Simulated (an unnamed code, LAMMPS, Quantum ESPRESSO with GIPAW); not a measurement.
# 11B and 7Li NMR of a model of borate glass, part 3 of 3

LAMMPS, the unnamed code and Quantum ESPRESSO with GIPAW; PBE.

So far. Step 3 (Field gradients): The largest coupling is 7.6 MHz, on O16 (bridging B-O-B).

**6. NMR parameters atom by atom**

A spectrum shows classes of sites and no single atoms, so each atom is labelled by its neighbours.

Reference lines, from the same functional and files: 11B: δ = (94.1 − σ) / 0.982, zero at BF3·OEt2, fitted to 4 measured sites in BN, Ca(BH4)2, CaB2Si2O8 and Na2Al2B2O7, with a scatter of 0.18 ppm (standard error over the points kept); 7Li: δ = (88.01 − σ), zero at aqueous Li+, fitted to 7 measured sites in Li2CO3, Li2O, Li2S, Li2Si2O5, Li3PO4, LiF and SrLi2SiO4, with a scatter of 0.55 ppm (standard error over the points kept); 17O: δ = (262.5 − σ) / 1.175, zero at liquid water, fitted to 6 measured sites in Al2O3, Li2SO4·H2O, MgO and SiO2, with a scatter of 5.3 ppm (standard error over the points kept). Those crystals were relaxed in atoms and cell by the unnamed code on the PAW set used for this model (soft_2). The σ that goes into the lines is σ_iso plus the shape term of a spherical sample, 8.2 ppm here. NaBH4 (an ordered model of a disordered phase, 8 ppm off the line) was left out of the boron fit. Of the shifts, some of 7Li (fitted from -0.65 to 2.8 ppm) and some of 17O (fitted from -8 to 109 ppm) lie beyond the fitted range, where the error can exceed the scatter.

The shieldings hold no macroscopic shape term. Neighbours count within bond cut-offs, each next neighbour once, also across a shared edge; Qn counts bridges to any network cation, and angles are those at anions between two network cations; modifiers count anions within a fixed reach (Li 2.6, Na and Ca 3.0, Sr 3.2, Ba 3.4, K 3.45 Å to O), and bonds to H stay out of an anion's mean; (×n) marks like atoms. Qn is a tetrahedron with n bridging anions; a number in brackets is a coordination number. C_Q is for 11B, 7Li and 17O.

```
atom      surroundings    further  mean bond (Å)  bridge angle (°)  σ_iso (ppm)  span (ppm)  δ_iso (ppm)  C_Q (MHz)   η_Q
  B1              B[3]   next 3 B          1.388               133         71.6        20.3         14.6       2.70  0.32
  B2              B[4]   next 4 B          1.494               134         88.4        18.5         -2.6      -0.61  0.98
  B3              B[3]   next 2 B          1.392               128         68.4        66.4         17.8       2.37  0.71
  B4              B[4]   next 3 B          1.504               126         82.1        27.8          3.8       1.37  0.96
  B5              B[3]   next 3 B          1.383               132         74.0        25.1         12.2       2.19  0.33
  B6              B[3]   next 3 B          1.379               154         77.9        14.5          8.1       2.13  0.14
  B7              B[3]   next 2 B          1.389               141         71.7        62.4         14.5       2.35  0.70
  B8              B[3]   next 2 B          1.392               153         75.8        72.0         10.2       2.29  0.75
 Li9             Li[6]          -          2.216                 -        81.88         5.4        -2.07      0.172  0.82
Li10             Li[5]          -          2.110                 -        81.26        12.5        -1.45      0.295  0.58
Li11             Li[6]          -          2.137                 -        81.89        10.4        -2.08      0.238  0.38
Li12             Li[3]          -          1.972                 -        80.72        16.7        -0.91      0.380  0.67
Li13             Li[3]          -          1.936                 -        80.28        14.6        -0.47     -0.414  0.77
Li14             Li[5]          -          2.044                 -        79.97        12.6        -0.16      0.353  0.80
 O15    bridging B-O-B  near 1 Li          1.442               147        135.4           -        101.2      -6.58  0.51
 O16    bridging B-O-B  near 1 Li          1.379               175        146.2           -         92.0      -7.56  0.36
 O17    bridging B-O-B  near 2 Li          1.431               130        156.9           -         82.9      -5.98  0.19
 O18  non-bridging B-O  near 2 Li          1.320                 -        110.1           -        122.7       4.32  0.16
 O19    bridging B-O-B  near 1 Li          1.408               136        142.6           -         95.0      -6.49  0.28
 O20    bridging B-O-B  near 3 Li          1.508               130        133.4           -        102.8      -5.49  0.77
 O21    bridging B-O-B  near 2 Li          1.421               130        151.9           -         87.2      -5.93  0.60
 O22    bridging B-O-B  near 1 Li          1.449               125        166.0           -         75.1      -6.24  0.67
 O23  non-bridging B-O  near 3 Li          1.333                 -        150.9           -         88.0       4.07  0.68
 O24    bridging B-O-B  near 1 Li          1.443               114        148.2           -         90.3       6.56  0.77
 O25  non-bridging B-O  near 3 Li          1.323                 -        150.1           -         88.6       3.88  0.46
 O26    bridging B-O-B  near 2 Li          1.459               134        171.9           -         70.1      -7.25  0.30
 O27    bridging B-O-B  near 1 Li          1.460               127        164.3           -         76.5      -6.73  0.79
 O28    bridging B-O-B  near 2 Li          1.397               157        147.8           -         90.6      -7.26  0.33
 O29  non-bridging B-O  near 3 Li          1.390                 -        175.0           -         67.5      -3.65  0.28
```

Gathered by surroundings (P_Q = |C_Q| (1 + η²/3)^½):

```
nucleus      surroundings  atoms  scale  mean (ppm)     range (ppm)  mean P_Q (MHz)
    11B              B[3]      6  δ_iso        12.9     8.1 to 17.8            2.45
    11B              B[4]      2  δ_iso         0.6     -2.6 to 3.8            1.13
    7Li             Li[3]      2  δ_iso       -0.69  -0.91 to -0.47           0.430
    7Li             Li[5]      2  δ_iso       -0.80  -1.45 to -0.16           0.350
    7Li             Li[6]      2  δ_iso       -2.07  -2.08 to -2.07           0.217
    17O  non-bridging B-O      4  δ_iso        91.7   67.5 to 122.7            4.10
    17O    bridging B-O-B     11  δ_iso        87.6   70.1 to 102.8            6.86
```

Simulated spectrum: 11B fast MAS, 20 T (273.3 MHz), central transition to second order, lines broadened by 1.8 ppm; rigid lattice, with dipolar and J couplings and satellite transitions left out.

```tsv
δ (ppm)	intensity
25.8	0.00
24.8	0.00
23.7	0.00
22.6	0.00
21.6	0.01
20.5	0.01
19.5	0.02
18.4	0.06
17.4	0.20
16.3	0.37
15.3	0.45
14.2	0.54
13.2	0.76
12.1	0.93
11.3	1.00
11.1	0.99
10.0	0.83
9.0	0.67
7.9	0.74
7.4	0.77
6.8	0.72
5.8	0.48
4.7	0.26
3.7	0.49
3.1	0.62
2.6	0.56
1.6	0.18
0.5	0.04
-0.5	0.04
-1.6	0.23
-2.6	0.67
-2.7	0.67
-3.7	0.32
-4.7	0.05
-5.8	0.01
-6.9	0.01
-7.9	0.00
-9.0	0.00
-10.0	0.00
-11.0	0.00
```

Well-separated maxima, weaker and overlapping ones left out (ppm: height): 11.3: 1.00, 7.4: 0.77, 3.1: 0.62, -2.7: 0.67.

Simulated spectrum: 7Li fast MAS, 20 T (331.0 MHz), central transition to second order, lines broadened by 0.4 ppm; rigid lattice, with dipolar and J couplings and satellite transitions left out.

δ (ppm), intensity and a bar:
```
     1.52       0.00 
     1.37       0.00 
     1.22       0.00 
     1.07       0.01 
     0.91       0.01 
     0.76       0.01 
     0.61       0.01 
     0.46       0.02 
     0.30       0.03 #
     0.15       0.09 ###
     0.00       0.29 #########
    -0.15       0.55 #################
    -0.30       0.63 ###################
    -0.44       0.64 ###################
    -0.46       0.64 ###################
    -0.61       0.55 #################
    -0.76       0.48 ##############
    -0.91       0.56 #################
    -0.92       0.56 #################
    -1.06       0.45 ##############
    -1.22       0.34 ##########
    -1.37       0.47 ##############
    -1.47       0.54 ################
    -1.52       0.52 ################
    -1.67       0.34 ##########
    -1.82       0.40 ############
    -1.98       0.82 #########################
    -2.08       1.00 ##############################
    -2.13       0.96 #############################
    -2.28       0.52 ###############
    -2.43       0.16 #####
    -2.59       0.05 #
    -2.74       0.02 #
    -2.89       0.02 
    -3.04       0.01 
    -3.19       0.01 
    -3.35       0.01 
    -3.50       0.00 
    -3.65       0.00 
    -3.79       0.00
```

Well-separated maxima, weaker and overlapping ones left out (ppm: height): -0.44: 0.64, -0.92: 0.56, -1.47: 0.54, -2.08: 1.00.

**7. A run with a fault**

File scf.in:

```
&control
  calculation = 'scf'
  prefix = 'x'
  outdir = './tmp/'
  pseudo_dir = './'
/
&system
  ibrav = 0
  nat = 29
  ntyp = 3
  ecutwfc = 50
  ecutrho = 330
  nbnd = 66
  nosym = .true.
/
&electrons
  conv_thr = 1.0d-09
  mixing_beta = 0.7
  electron_maxstep = 100
/
ATOMIC_SPECIES
  B 10.810 B.pbe-n-kjpaw_psl.1.0.0-gipaw.UPF
  Li 6.940 Li.pbe-sl-kjpaw_psl.1.0.0-gipaw.UPF
  O 15.999 O.pbe-n-kjpaw_psl.1.0.0-gipaw.UPF
CELL_PARAMETERS angstrom
  6.50216893 0.00000000 0.00000000
  0.00000000 6.50216893 0.00000000
  0.00000000 0.00000000 6.50216893
ATOMIC_POSITIONS cristal
  B 0.48523175 0.25752047 0.23750522
  B 0.62416680 0.65987654 0.23034334
[... 21 atom lines left out ...]
  O 0.42645173 0.12073677 0.08620369
  O 0.08519850 0.94746671 0.70505294
  O 0.56772506 0.78404351 0.05334962
  O 0.85366036 0.66950190 0.26554336
  O 0.33161793 0.58837426 0.71720011
  O 0.79640010 0.08452870 0.00496259
K_POINTS crystal
  1
  0.25 0.25 0.25 1
```

Started as:

```console
$ mpirun -np 4 pw.x -in scf.in > scf.out
```

The log of the run:

```text
Error in routine read_cards:
     unknown option for ATOMIC_POSITION: ATOMIC_POSITIONS CRISTAL

     stopping ...
```

The program stopped with an error message. The fault: a misspelt key (cristal for crystal).

**8. Results**

```json
{
  "non-bridging anions per network cation": "0.50",
  "share of four-coordinate boron": "2 of 8",
  "11B, B with 3 neighbours": "6 atoms, mean δ_iso 12.9 ppm, mean P_Q 2.45 MHz",
  "11B, B with 4 neighbours": "2 atoms, mean δ_iso 0.6 ppm, mean P_Q 1.13 MHz",
  "7Li, Li with 3 neighbours": "2 atoms, mean δ_iso -0.69 ppm, mean P_Q 0.43 MHz",
  "7Li, Li with 5 neighbours": "2 atoms, mean δ_iso -0.80 ppm, mean P_Q 0.35 MHz",
  "7Li, Li with 6 neighbours": "2 atoms, mean δ_iso -2.07 ppm, mean P_Q 0.22 MHz",
  "17O, non-bridging B-O": "4 atoms, mean δ_iso 91.7 ppm, mean P_Q 4.10 MHz",
  "17O, bridging B-O-B": "11 atoms, mean δ_iso 87.6 ppm, mean P_Q 6.86 MHz"
}
```

**Reading.** The 29 atoms fall into 7 classes of surroundings; 11B covers δ_iso -2.6 to 17.8 ppm over B[3] and B[4]. Higher coordination shields B: the mean shift drops by 12 ppm for each further neighbour. Planar BO3 has the far larger coupling (P_Q 2.4 against 1.1 MHz), which broadens its line and pulls it towards the narrow BO4 line, the more so the weaker the magnet. The 7Li shift falls as the mean bond lengthens (correlation -0.82 over 6 atoms). Non-bridging oxygens have smaller couplings than bridging ones (mean P_Q 4.1 against 6.9 MHz), as their bonds to the modifiers are more ionic. Over the 6 sites of class B[3], δ_iso falls with the mean bridging angle, by 0.27 ppm for each degree (correlation -0.85; few points, so a rough guide). The cell shrank by 4.6 % in volume. The shares of structural units belong to this one small cell, cooled at 100 K/ps, and are not those of a real glass; strain and the lack of motion tend to raise C_Q of tetrahedral and modifier sites. Four-coordinate boron with a non-bridging oxygen, which this model holds, is rare in real glasses and comes from the quench potential. The cell's shape was held, which leaves principal stresses that differ by up to 7.4 GPa. In tests on four oxide crystals this set-up gave field gradients 4 to 9 % above those of a second PAW code at oxygen, and 6 % below at Al in corundum. The response used a single k-point, (¼, ¼, ¼). In tests on three oxide cells of about 25 atoms that left errors of 1 to 3.5 ppm on Si and Al, under 1 ppm on B, Li and H and 5 to 12 ppm on O (r.m.s., against a shifted 2×2×2 mesh); other nuclei were not tested. Spans missed by up to 10 ppm on Si and Al and by tens of ppm on O, so none are given for anions.

[Banner, clock, file and message-heading lines were taken out of the pw.x and gipaw.x logs.]

[Logs are printed without paths, hosts, clocks, repeated set-up lines and the standing remarks that a program may print on its own settings, such as how far it seeks lower states.]

[Hosts, paths, dates, database ids (printed as entryN), source tags and the programs' standing remarks are cut or masked in the printed files.]

[Where a shifted k mesh is named, it is that of the shielding runs; field gradients and relaxations by the unnamed code can have run on the unshifted mesh.]

[This study's Quantum ESPRESSO runs used a patched development version (8.0dev).]
